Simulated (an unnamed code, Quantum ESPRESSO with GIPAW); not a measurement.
# From local structure to NMR parameters in B14MgO22

The model is a borate glass of 37 atoms, B14MgO22, relaxed by DFT.

```xyz
37
Lattice="6.8501 -0.0119 -0.1834 -0.0119 7.8239 0.4629 -0.1834 0.4629 8.1427" Properties=species:S:1:pos:R:3 pbc="T T T"
B     4.4451    6.1772    7.6694
B     4.9307    2.4370    2.5238
B     0.2061    2.8824    5.8402
B     1.0851    6.7793    6.1823
B     2.7895    0.9860    2.1442
B     2.7632    6.4002    2.8280
B     0.3357    6.3505    3.7912
B     4.6791    2.3057    5.9166
B     0.2517    5.2420    0.1579
B     1.1962    3.6720    8.0601
B     3.3701    0.2220    5.9384
B     0.3472    1.1253    2.6420
B     4.9575    4.9868    2.9567
B     3.4636    3.9307    7.4300
Mg    0.9594    3.7754    3.0957
O     0.7703    6.5522    7.5116
O     6.3036    2.2152    2.4346
O     2.2448    7.4532    5.8677
O     0.9994    4.2158    0.8381
O     5.7617    5.2795    0.1966
O     0.0150    7.6680    3.2298
O     4.4837    3.4182    6.7026
O     0.2576    3.2273    7.2153
O     4.3196    7.4506    7.2098
O     4.0617    6.0075    3.0035
O     0.2337    6.3560    5.2230
O     3.6043    1.5110    5.5841
O     1.6504    1.7185    2.5012
O     2.5502    7.5600    2.1113
O     3.5852    4.8356   -0.5687
O     4.0758    1.4031    2.3061
O     5.8970    2.1006    5.3522
O     2.4840    3.1655    8.0190
O     6.2963    5.2102    3.0986
O     4.4478    3.7027    2.7367
O     1.6854    5.7450    3.3526
O     1.0826    3.2566    4.9471
```

Atoms are numbered through the whole cell, in this order.

| atom | surroundings | further | mean bond (Å) | bridge angle (°) |
| --- | --- | --- | --- | --- |
| Mg15 | Mg[6] | - | 2.151 | - |
| O16 | bridging B-O-B | - | 1.369 | 141 |
| O17 | bridging B-O-B | near 1 Mg | 1.406 | 138 |
| O18 | bridging B-O-B | - | 1.374 | 144 |
| O19 | bridging B-O-B | near 1 Mg | 1.428 | 110 |
| O20 | bridging B-O-B | - | 1.373 | 138 |
| O21 | bridging B-O-B | - | 1.397 | 148 |
| O22 | bridging B-O-B | - | 1.365 | 136 |
| O23 | bridging B-O-B | - | 1.379 | 136 |
| O24 | bridging B-O-B | - | 1.375 | 131 |
| O25 | bridging B-O-B | - | 1.363 | 147 |
| O26 | bridging B-O-B | - | 1.393 | 132 |
| O27 | bridging B-O-B | - | 1.367 | 128 |
| O28 | bridging B-O-B | near 1 Mg | 1.420 | 123 |
| O29 | bridging B-O-B | - | 1.372 | 124 |
| O30 | bridging B-O-B | - | 1.372 | 128 |
| O31 | bridging B-O-B | - | 1.361 | 148 |
| O32 | bridging B-O-B | - | 1.391 | 124 |
| O33 | bridging B-O-B | - | 1.380 | 118 |
| O34 | bridging B-O-B | near 1 Mg | 1.445 | 137 |
| O35 | bridging B-O-B | - | 1.385 | 138 |
| O36 | bridging B-O-B | near 1 Mg | 1.454 | 128 |
| O37 | non-bridging B-O | near 1 Mg | 1.306 | - |

Q: Estimate the NMR parameters of these atoms (PBE; GIPAW shieldings, PAW field gradients).

Reference lines, from the same functional and files: 17O: δ = (263.5 − σ) / 1.182, zero at liquid water, fitted to 7 measured sites in Al2O3, Li2SO4·H2O, MgO, Na2Si2O5 and SiO2, with a scatter of 5.0 ppm (standard error over the points kept). Those crystals were relaxed in atoms and cell by the unnamed code on the PAW set used for this model (soft_1). The σ that goes into the line is σ_iso plus the shape term of a spherical sample, 7.0 ppm here. No line is used for 25Mg: fewer than four measured compounds were at hand. Of the shifts, some of 17O (fitted from -8 to 109 ppm) lie beyond the fitted range, where the error can exceed the scatter.

σ_iso holds no macroscopic shape term. C_Q is for 25Mg and 17O.

| atom | σ_iso (ppm) | span (ppm) | δ_iso (ppm) | C_Q (MHz) | η_Q |
| --- | --- | --- | --- | --- | --- |
| Mg15 | 570.4 | 43.7 | - | 9.92 | 0.94 |
| O16 | 150.7 | 142.6 | 89.5 | -7.01 | 0.75 |
| O17 | 158.2 | 167.3 | 83.1 | -6.32 | 0.16 |
| O18 | 171.2 | 113.3 | 72.1 | -6.93 | 0.44 |
| O19 | 155.9 | 127.9 | 85.1 | 6.95 | 0.63 |
| O20 | 145.8 | 191.6 | 93.6 | -6.63 | 0.82 |
| O21 | 165.1 | 182.9 | 77.3 | -7.45 | 0.55 |
| O22 | 148.7 | 170.4 | 91.2 | -6.30 | 0.61 |
| O23 | 121.1 | 159.9 | 114.5 | -6.08 | 0.67 |
| O24 | 157.2 | 209.1 | 84.0 | -6.03 | 0.66 |
| O25 | 157.5 | 158.7 | 83.8 | -6.88 | 0.71 |
| O26 | 151.8 | 136.1 | 88.5 | -6.50 | 0.17 |
| O27 | 144.7 | 118.0 | 94.6 | -6.02 | 0.36 |
| O28 | 139.4 | 151.3 | 99.1 | -5.41 | 0.13 |
| O29 | 154.6 | 212.0 | 86.2 | 8.24 | 0.56 |
| O30 | 139.4 | 107.8 | 99.1 | -6.03 | 0.10 |
| O31 | 160.5 | 217.6 | 81.3 | -7.06 | 0.81 |
| O32 | 141.6 | 150.4 | 97.2 | -5.51 | 0.39 |
| O33 | 153.4 | 181.2 | 87.2 | 6.34 | 0.87 |
| O34 | 163.5 | 136.5 | 78.7 | -6.20 | 0.28 |
| O35 | 160.8 | 192.1 | 80.9 | -6.43 | 0.58 |
| O36 | 157.6 | 149.3 | 83.6 | -5.65 | 0.85 |
| O37 | 148.0 | 234.8 | 91.8 | 4.21 | 0.54 |

Non-bridging oxygens have smaller couplings than bridging ones (mean P_Q 4.4 against 6.8 MHz), as their bonds to the modifiers are more ionic. A cell this small, quenched at 20 K/ps, samples local units but gives no reliable shares of them. Strain and the lack of motion tend to raise the couplings of tetrahedral and modifier sites above measured ones. In tests on four oxide crystals this set-up gave field gradients 4 to 9 % above those of a second PAW code at oxygen, and 6 % below at Al in corundum. The k mesh (2×2×2, shifted) is coarse and was not converged for this cell.

Measured cost of this study's runs, whether or not they are used above (PBE, MgB14O22, 37 atoms, k-mesh 2×2×2), on shared hosts:

| program | run | cutoff | hardware | wall time |
| --- | --- | --- | --- | --- |
| unnamed code | SCF and fields at the nuclei | 420 eV | 4 threads of Arm Neoverse V1 | 14 s |

Each time is that of one step. Some steps read the files of earlier runs, which need not all be listed here.

[Logs are printed without paths, hosts, clocks, repeated set-up lines and the standing remarks that a program may print on its own settings, such as how far it seeks lower states.]

[Hosts, paths, dates, database ids (printed as entryN), source tags and the programs' standing remarks are cut or masked in the printed files.]

[Where a shifted k mesh is named, it is that of the shielding runs; field gradients and relaxations by the unnamed code can have run on the unshifted mesh.]

[This study's Quantum ESPRESSO runs used a patched development version (8.0dev).]
